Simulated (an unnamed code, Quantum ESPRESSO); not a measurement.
# Mode couplings of LaAg (Pm-3m) in a second program

Wanted: phonons, linewidths and couplings of LaAg (Pm-3m) from a second program.

Main program and level: the unnamed code and Quantum ESPRESSO 7.5; DFT PBEsol, scalar-relativistic, plane waves, PAW, in the first sound run; inputs show where later runs differ.

## 1. The starting structure

Symmetry: Pm-3m, No. 221, cubic system. The conventional cell has a = 3.760 Å, b = 3.760 Å, c = 3.760 Å, α = 90.00°, β = 90.00°, γ = 90.00°. Nearest to La lie 8 Ag at 3.26 Å. Ag has 8 La at 3.26 Å nearest. Farther neighbours are not listed.

## 2. Relaxation

Lattice constant and positions set the bands and the force constants, so the cell is relaxed first.

File input.yaml:

```yaml
crystal:
  lattice:
    - [3.76, 0.0, 0.0]
    - [0.0, 3.76, 0.0]
    - [0.0, 0.0, 3.76]
  atoms:
    - { symbol: La, position: [0.5, 0.5, 0.5] }
    - { symbol: Ag, position: [0.0, 0.0, 0.0] }
kpoints:
  mp_grid: { grid: [8, 8, 8] }
hamiltonian:
  xc: pbesol
scf:
  occupations: { method: gaussian, width: 0.1 }
output:
  forces: true
  stress: true
  eigenvalues: true
relax:
  adjacent_minimum: "off"
  f_tol: 0.005
  max_steps: 80
  cell: { stress_tol: 0.05 }
```

Launch:

```sh
$ dft run input.yaml --threads 4 --pin off --max-ram 8192MiB --backend cpu --events-out ev --progress --plain --runs-dir out
```

Numbers of over 12 decimals in the logs are rounded to 6 here.

The log of the run:

```text
[the first part of the log is left out]
  E_xc         = -322.357370
  E_vxc        = -382.011177  (∫ρ·V_xc dr)
  E_paw        = -9162.194393  (= ΣΔE_a)
  E_vpaw       = -474.983049  (= ΣTr[D̂ρ^β])
  E_aug_tail   = 0.000286  (compensation charges beyond the density's cutoff)
  E_ewald      = -3269.349193
  E_core_change = 0.492249  (= ΣΔE_core)
  E_smearing   = -0.008314  (= −TS)
  E_closure    = -0.000000  (closes the sum)
  Σ components = -13683.986639   (vs F -13683.986639, Δ=0.00e0)
--- Forces (eV/Å), atoms counted from 1 ---
  atom   1  La     0.00000000     0.00000000    -0.00000000
  atom   2  Ag    -0.00000000    -0.00000000     0.00000000
  max |Σ_I F_I| component: 5.92e-30 eV/Å
--- Stress (GPa, compression-positive) ---
       -0.001042       0.000000       0.000000
        0.000000      -0.001042       0.000000
        0.000000       0.000000      -0.001042
  P = ⅓ Tr σ = -0.0010 GPa (-0.010 kbar)
--- Band table (eV; the first three rows and the last of 35) ---
  k-point 0: bands = ["-78.8575", "-42.3359", "-42.3359", "-42.3359", "-19.5136", "-2.8512", "-2.8512", "-2.8512", "8.1203", "8.1203", "8.1589", "8.8035", "8.8035", "8.8035", "13.6629", "13.6629", "15.0891", "15.0891", "15.0891"]
  k-point 1: bands = ["-78.8575", "-42.3363", "-42.3359", "-42.3359", "-19.5035", "-2.9850", "-2.8425", "-2.8425", "8.1560", "8.2265", "8.4311", "8.8001", "8.8001", "8.8115", "13.6174", "13.7863", "14.9959", "15.0833", "15.0833"]
  k-point 2: bands = ["-78.8574", "-42.3373", "-42.3358", "-42.3358", "-19.4790", "-3.2901", "-2.8212", "-2.8212", "8.2453", "8.4810", "8.7948", "8.7948", "8.8309", "9.1556", "13.5018", "13.7689", "14.8386", "15.0511", "15.0511"]
  k-point 34: bands = ["-78.8573", "-42.3383", "-42.3383", "-42.3383", "-19.3162", "-3.4458", "-3.4458", "-3.4458", "8.7530", "8.7530", "8.7530", "9.2174", "9.2174", "11.7099", "11.7099", "11.7099", "13.5680", "15.1412", "15.1412"]
--- Relaxed structure (3 steps of the walk, 3 accepted, 1 SCFs on fresh bases) ---
  F+E_penalty+E_count = -13683.98663891 eV   max|allowed force component| = 3.418e-30 eV/Å   (the final SCF, on the basis selected at the relaxed cell)
  cell:  # Å, volume = 52.7305 Å³
    - [3.749909, 0, 0]
    - [0, 3.749909, 0.0]
    - [0, 0.0, 3.749909]
  atoms:
    - { symbol: La, position: [0.500000, 0.500000, 0.500000] }
    - { symbol: Ag, position: [0, 0, 0] }
```

The job ended after 3 s (4 threads of Arm Neoverse V1, shared host; peak memory 0.45 GiB; 10 s of CPU time).

The steps of the relaxation:

```
step  energy less that of the first step (eV)  largest force component (eV/Å)  pressure (GPa)  volume (Å³)
   1                                   0.0000                          0.0000           -0.47        53.16
   2                                  -0.0006                          0.0000            0.17        52.58
   3                                  -0.0007                          0.0000            0.00        52.73
   4                                  -0.0006                          0.0000            0.00        52.73
```

The log counts 1 steps on a newly chosen plane-wave basis, not all of them marked here; energy and pressure can jump at such steps.

```
conventional cell, symmetrised  before  after  change
                         a (Å)   3.760  3.750  -0.3 %
                         b (Å)   3.760  3.750  -0.3 %
                         c (Å)   3.760  3.750  -0.3 %
              volume (Å³/atom)   26.58  26.37  -0.8 %
```

The relaxed structure:

```
La Ag
1.0
     3.74991    0.00000    0.00000
     0.00000    3.74991    0.00000
     0.00000    0.00000    3.74991
La Ag
1 1
Direct
  0.50000 0.50000 0.50000
  0.00000 0.00000 0.00000
```

This step gave:

```
pressure          : -0.001042 GPa
volume per atom   : 26.37 Å³
metallic on mesh  : yes
gap on the k-mesh : 0 eV
```

The largest force is now zero by symmetry and the largest stress component 0.0010 GPa.

## 3. Ground state with pw.x

ph.x needs a tightly converged ground state on the same k mesh; the cell is that of the step before.

This step: DFT PBEsol, scalar-relativistic, plane waves, GBRV ultrasoft pseudopotentials (Quantum ESPRESSO 7.5).

File pw.in:

```
&control
   calculation = 'scf'
   prefix = 'x'
   outdir = './tmp'
   pseudo_dir = './pseudo'
   tprnfor = .true.
   tstress = .true.
/
&system
   ibrav = 1
   celldm(1) = 7.08630093
   nat = 2
   ntyp = 2
   ecutwfc = 45.0
   ecutrho = 360.0
   occupations = 'smearing'
   smearing = 'mp'
   degauss = 0.01469973
   nbnd = 25
/
&electrons
   conv_thr = 1.0d-11
   mixing_beta = 0.5
/
ATOMIC_SPECIES
 La    138.9055  La.upf
 Ag    107.8682  Ag.upf
ATOMIC_POSITIONS crystal
 La     0.500000000   0.500000000   0.500000000
 Ag     0.000000000   0.000000000   0.000000000
K_POINTS automatic
 6 6 6 0 0 0
```

Launch:

```sh
$ OMP_NUM_THREADS=1 mpirun -n 4 pw.x -nk 4 -in pw.in > pw.x.log
```

The log of the run:

```text
Program PWSCF v.7.5

     This program is part of the open-source Quantum ESPRESSO suite
     for quantum simulation of materials; please cite
         "P. Giannozzi et al., J. Phys.:Condens. Matter 21 395502 (2009);
         "P. Giannozzi et al., J. Phys.:Condens. Matter 29 465901 (2017);
         "P. Giannozzi et al., J. Chem. Phys. 152 154105 (2020);
     in publications or presentations arising from this work. More details at

     G-vector sticks info
     --------------------
     sticks:   dense  smooth     PW     G-vecs:    dense   smooth      PW
     Sum        1441     717    221                40843    14411    2517

     Using Slab Decomposition

     bravais-lattice index     =            1
     lattice parameter (alat)  =       7.0863  a.u.
     unit-cell volume          =     355.8433 (a.u.)^3
     number of atoms/cell      =            2
     number of atomic types    =            2
     number of electrons       =        30.00
     number of Kohn-Sham states=           25
     kinetic-energy cutoff     =      45.0000  Ry
     charge density cutoff     =     360.0000  Ry
     scf convergence threshold =      1.0E-11
     mixing beta               =       0.5000
     number of iterations used =            8  plain     mixing
     Exchange-correlation= SLA  PW   PSX  PSC
                           (   1   4  10   8   0   0   0)

     celldm(1)=   7.086301  celldm(2)=   0.000000  celldm(3)=   0.000000
     celldm(4)=   0.000000  celldm(5)=   0.000000  celldm(6)=   0.000000

     crystal axes: (cart. coord. in units of alat)
               a(1) = (   1.000000   0.000000   0.000000 )
               a(2) = (   0.000000   1.000000   0.000000 )
               a(3) = (   0.000000   0.000000   1.000000 )

     reciprocal axes: (cart. coord. in units 2 pi/alat)
               b(1) = (  1.000000  0.000000  0.000000 )
               b(2) = (  0.000000  1.000000  0.000000 )
               b(3) = (  0.000000  0.000000  1.000000 )

     PseudoPot. # 1 for La read from file:
     ./pseudo/La.upf
     Pseudo is Ultrasoft + core correction, Zval = 11.0
     Using radial grid of  995 points,  8 beta functions with:
                l(1) =   0
                l(2) =   0
                l(3) =   1
                l(4) =   1
                l(5) =   2
                l(6) =   2
                l(7) =   3
                l(8) =   3
     Q(r) pseudized with  8 coefficients,  rinner =    1.700   1.700   1.700
                                                       1.700   1.700   1.700
                                                       1.700

     PseudoPot. # 2 for Ag read from file:
     ./pseudo/Ag.upf
     Pseudo is Ultrasoft + core correction, Zval = 19.0
     Using radial grid of  887 points,  6 beta functions with:
                l(1) =   0
                l(2) =   0
                l(3) =   1
                l(4) =   1
                l(5) =   2
                l(6) =   2
     Q(r) pseudized with  6 coefficients,  rinner =    1.300   1.300   1.300
                                                       1.300   1.300

     atomic species   valence    mass     pseudopotential
     La               11.00   138.90550     La( 1.00)
     Ag               19.00   107.86820     Ag( 1.00)

     48 Sym. Ops., with inversion, found

   Cartesian axes

     site n.     atom                  positions (alat units)
         1        La     tau(   1) = (   0.5000000   0.5000000   0.5000000  )
         2        Ag     tau(   2) = (   0.0000000   0.0000000   0.0000000  )

     number of k points=    20  Methfessel-Paxton smearing, width (Ry)=  0.0147
                       cart. coord. in units 2pi/alat
        k(    1) = (   0.0000000   0.0000000   0.0000000), wk =   0.0092593
        k(    2) = (   0.0000000   0.0000000   0.1666667), wk =   0.0555556
        k(    3) = (   0.0000000   0.0000000   0.3333333), wk =   0.0555556
        k(    4) = (   0.0000000   0.0000000  -0.5000000), wk =   0.0277778
        k(    5) = (   0.0000000   0.1666667   0.1666667), wk =   0.1111111
        k(    6) = (   0.0000000   0.1666667   0.3333333), wk =   0.2222222
        k(    7) = (   0.0000000   0.1666667  -0.5000000), wk =   0.1111111
        k(    8) = (   0.0000000   0.3333333   0.3333333), wk =   0.1111111
        k(    9) = (   0.0000000   0.3333333  -0.5000000), wk =   0.1111111
        k(   10) = (   0.0000000  -0.5000000  -0.5000000), wk =   0.0277778
        k(   11) = (   0.1666667   0.1666667   0.1666667), wk =   0.0740741
        k(   12) = (   0.1666667   0.1666667   0.3333333), wk =   0.2222222
        k(   13) = (   0.1666667   0.1666667  -0.5000000), wk =   0.1111111
        k(   14) = (   0.1666667   0.3333333   0.3333333), wk =   0.2222222
        k(   15) = (   0.1666667   0.3333333  -0.5000000), wk =   0.2222222
        k(   16) = (   0.1666667  -0.5000000  -0.5000000), wk =   0.0555556
        k(   17) = (   0.3333333   0.3333333   0.3333333), wk =   0.0740741
        k(   18) = (   0.3333333   0.3333333  -0.5000000), wk =   0.1111111
        k(   19) = (   0.3333333  -0.5000000  -0.5000000), wk =   0.0555556
        k(   20) = (  -0.5000000  -0.5000000  -0.5000000), wk =   0.0092593

     Dense  grid:    40843 G-vectors     FFT dimensions: (  45,  45,  45)

     Smooth grid:    14411 G-vectors     FFT dimensions: (  32,  32,  32)

     Check: negative core charge=   -0.000001

     Initial potential from superposition of free atoms

     starting charge      29.4706, renormalised to      30.0000

     negative rho (up, down):  7.688E-02 0.000E+00
     Starting wfcs are   33 randomized atomic wfcs

     Self-consistent Calculation

     iteration #  1     ecut=    45.00 Ry     beta= 0.50
     Davidson diagonalization with overlap
     ethr =  1.00E-02,  avg # of iterations =  2.0

     negative rho (up, down):  3.938E-02 0.000E+00

     total energy              =    -395.36886814 Ry
     estimated scf accuracy    <       4.17790307 Ry

     iteration #  2     ecut=    45.00 Ry     beta= 0.50
     Davidson diagonalization with overlap
     ethr =  1.00E-02,  avg # of iterations =  2.7

     negative rho (up, down):  4.632E-02 0.000E+00

     total energy              =    -397.64236541 Ry
     estimated scf accuracy    <       3.57051673 Ry

     iteration #  3     ecut=    45.00 Ry     beta= 0.50
     Davidson diagonalization with overlap
     ethr =  1.00E-02,  avg # of iterations =  2.0

     negative rho (up, down):  5.236E-02 0.000E+00

     total energy              =    -397.73436000 Ry
     estimated scf accuracy    <       0.55293282 Ry

[...]
negative rho (up, down):  5.824E-02 0.000E+00

     total energy              =    -397.77253087 Ry
     estimated scf accuracy    <       0.00093768 Ry

     iteration #  6     ecut=    45.00 Ry     beta= 0.50
     Davidson diagonalization with overlap
     ethr =  3.13E-06,  avg # of iterations =  5.1

     negative rho (up, down):  5.856E-02 0.000E+00

     total energy              =    -397.77306873 Ry
     estimated scf accuracy    <       0.00032992 Ry

     iteration #  7     ecut=    45.00 Ry     beta= 0.50
     Davidson diagonalization with overlap
     ethr =  1.10E-06,  avg # of iterations =  2.0

     negative rho (up, down):  5.896E-02 0.000E+00

     total energy              =    -397.77313060 Ry
     estimated scf accuracy    <       0.00001643 Ry

     iteration #  8     ecut=    45.00 Ry     beta= 0.50
     Davidson diagonalization with overlap
     ethr =  5.48E-08,  avg # of iterations =  2.5

     negative rho (up, down):  5.894E-02 0.000E+00

     total energy              =    -397.77313420 Ry
     estimated scf accuracy    <       0.00001815 Ry

     iteration #  9     ecut=    45.00 Ry     beta= 0.50
     Davidson diagonalization with overlap
     ethr =  5.48E-08,  avg # of iterations =  2.0

     negative rho (up, down):  5.891E-02 0.000E+00

     total energy              =    -397.77313750 Ry
     estimated scf accuracy    <       0.00000007 Ry

     iteration # 10     ecut=    45.00 Ry     beta= 0.50
     Davidson diagonalization with overlap
     ethr =  2.48E-10,  avg # of iterations =  4.5

     negative rho (up, down):  5.893E-02 0.000E+00

     total energy              =    -397.77313757 Ry
     estimated scf accuracy    <       0.00000003 Ry

     iteration # 11     ecut=    45.00 Ry     beta= 0.50
     Davidson diagonalization with overlap
     ethr =  1.16E-10,  avg # of iterations =  2.5

     negative rho (up, down):  5.892E-02 0.000E+00

     total energy              =    -397.77313757 Ry
     estimated scf accuracy    <       0.00000002 Ry

     iteration # 12     ecut=    45.00 Ry     beta= 0.50
     Davidson diagonalization with overlap
     ethr =  5.43E-11,  avg # of iterations =  2.0

     negative rho (up, down):  5.892E-02 0.000E+00

     total energy              =    -397.77313758 Ry
     estimated scf accuracy    <          7.3E-10 Ry

     iteration # 13     ecut=    45.00 Ry     beta= 0.50
     Davidson diagonalization with overlap
     ethr =  2.43E-12,  avg # of iterations =  2.5

     negative rho (up, down):  5.892E-02 0.000E+00

     total energy              =    -397.77313758 Ry
     estimated scf accuracy    <          4.0E-11 Ry

     iteration # 14     ecut=    45.00 Ry     beta= 0.50
     Davidson diagonalization with overlap
     ethr =  1.34E-13,  avg # of iterations =  2.5

     negative rho (up, down):  5.892E-02 0.000E+00

     End of self-consistent calculation

          k = 0.0000 0.0000 0.0000 (  1839 PWs)   bands (ev):

   -78.7011 -42.1817 -42.1817 -42.1817 -19.4280  -2.7310  -2.7310  -2.7310
     8.2874   8.2874   8.3094   8.9722   8.9722   8.9722  13.8195  13.8195
    15.4333  15.4333  15.4333  15.4604  15.4604  15.4604  15.7167  18.4077
    18.4077

          k = 0.0000 0.0000 0.1667 (  1815 PWs)   bands (ev):

   -78.7011 -42.1823 -42.1814 -42.1814 -19.4109  -2.9554  -2.7161  -2.7161
     8.3493   8.4688   8.7806   8.9669   8.9669   8.9862  13.7414  14.0017
    15.2585  15.4053  15.4053  15.4467  15.4995  15.4995  15.7279  17.2166
    17.2166

          k = 0.0000 0.0000 0.3333 (  1815 PWs)   bands (ev):

   -78.7010 -42.1835 -42.1814 -42.1814 -19.3763  -3.3690  -2.6861  -2.6861
     8.4801   8.8240   8.9622   8.9622   9.0143   9.9636  13.3778  13.5728
    15.2359  15.2359  15.2622  15.4201  15.5780  15.5780  15.7520  16.1160
    16.1160

          k = 0.0000 0.0000-0.5000 (  1800 PWs)   bands (ev):

   -78.7010 -42.1840 -42.1813 -42.1813 -19.3588  -3.5613  -2.6710  -2.6710
     8.5496   8.9632   8.9632   8.9931   9.0284  11.3449  11.8989  13.4819
    15.0261  15.0261  15.4074  15.4376  15.6147  15.6147  15.7652  15.8582
    15.8582

          k = 0.0000 0.1667 0.1667 (  1831 PWs)   bands (ev):

   -78.7010 -42.1823 -42.1822 -42.1815 -19.3942  -2.9545  -2.9116  -2.6993
     8.4442   8.5807   8.7893   8.8948   9.0254   9.3721  13.8371  14.1588
    14.8442  15.3504  15.3968  15.4939  15.5315  15.5556  15.7391  16.5421
    16.9101

          k = 0.0000 0.1667 0.3333 (  1822 PWs)   bands (ev):

   -78.7010 -42.1835 -42.1821 -42.1814 -19.3603  -3.3358  -2.8872  -2.6653
[...]
16.2355

          k = 0.0000 0.1667-0.5000 (  1816 PWs)   bands (ev):

[...]
15.9218

          k = 0.0000 0.3333 0.3333 (  1817 PWs)   bands (ev):

[...]
16.5322

          k = 0.0000 0.3333-0.5000 (  1812 PWs)   bands (ev):

[...]
16.5467

          k = 0.0000-0.5000-0.5000 (  1772 PWs)   bands (ev):

[...]
17.0019

          k = 0.1667 0.1667 0.1667 (  1821 PWs)   bands (ev):

[...]
16.9214

          k = 0.1667 0.1667 0.3333 (  1822 PWs)   bands (ev):

[...]
16.4507

          k = 0.1667 0.1667-0.5000 (  1810 PWs)   bands (ev):

[...]
16.9333

          k = 0.1667 0.3333 0.3333 (  1804 PWs)   bands (ev):

[...]
16.9585

          k = 0.1667 0.3333-0.5000 (  1806 PWs)   bands (ev):

[...]
17.4616

          k = 0.1667-0.5000-0.5000 (  1816 PWs)   bands (ev):

[...]
18.6376

          k = 0.3333 0.3333 0.3333 (  1812 PWs)   bands (ev):

[...]
17.3383

          k = 0.3333 0.3333-0.5000 (  1810 PWs)   bands (ev):

[...]
8.6709   8.7635   8.9104   9.0610   9.2660  11.3599  12.6392  12.7029
    15.0058  15.3578  15.4504  15.4674  15.7405  15.7478  15.8136  17.4159
    17.9480

          k = 0.3333-0.5000-0.5000 (  1812 PWs)   bands (ev):

   -78.7009 -42.1838 -42.1838 -42.1832 -19.2483  -3.3427  -3.3427  -3.1485
     8.8184   8.8304   8.8304   9.1086   9.3839  11.4309  12.4037  12.4037
    14.5766  15.4361  15.4784  15.4784  15.7618  15.7618  15.7776  17.6899
    17.7848

          k =-0.5000-0.5000-0.5000 (  1856 PWs)   bands (ev):

   -78.7009 -42.1841 -42.1841 -42.1841 -19.2322  -3.3229  -3.3229  -3.3229
     8.9193   8.9193   8.9193   9.3875   9.3875  11.8690  11.8690  11.8690
    13.7961  15.4950  15.4950  15.4950  15.7649  15.7649  15.7649  17.1834
    19.9934

     the Fermi energy is    13.6001 ev

!    total energy              =    -397.77313758 Ry
     estimated scf accuracy    <          4.3E-12 Ry
     smearing contrib. (-TS)   =       0.00048178 Ry
     internal energy E=F+TS    =    -397.77361935 Ry

     The total energy is F=E-TS. E is the sum of the following terms:
     one-electron contribution =    -184.59911676 Ry
     hartree contribution      =     104.62885207 Ry
     xc contribution           =     -77.51062121 Ry
     ewald contribution        =    -240.29273346 Ry

     convergence has been achieved in  14 iterations

     negative rho (up, down):  5.892E-02 0.000E+00

     Forces acting on atoms (cartesian axes, Ry/au):

     atom    1 type  1   force =     0.00000000    0.00000000    0.00000000
     atom    2 type  2   force =     0.00000000    0.00000000    0.00000000

     Total force =     0.000000     Total SCF correction =     0.000000

     Computing stress (Cartesian axis) and pressure

     negative rho (up, down):  5.892E-02 0.000E+00
          total   stress  (Ry/bohr**3)                   (kbar)     P=        3.45
   0.00002345   0.00000000   0.00000000            3.45        0.00        0.00
   0.00000000   0.00002345   0.00000000            0.00        3.45        0.00
   0.00000000   0.00000000   0.00002345            0.00        0.00        3.45

     Writing all to output data dir ./tmp/x.save/ :
     XML data file, charge density, pseudopotentials, collected wavefunctions

   JOB DONE.
```

Hardware: 4 MPI ranks.

This step gave:

```
pressure : 0.3450 GPa
```

With these potentials, mesh and smearing the cell is at 0.35 GPa.

(Part 1 of 5 ends here.)

[Logs are printed without paths, hosts, clocks, repeated set-up lines and the standing remarks that a program may print on its own settings, such as how far it seeks lower states.]

[Hosts, paths, dates, database ids (printed as entryN), source tags and the programs' standing remarks are cut or masked in the printed files.]
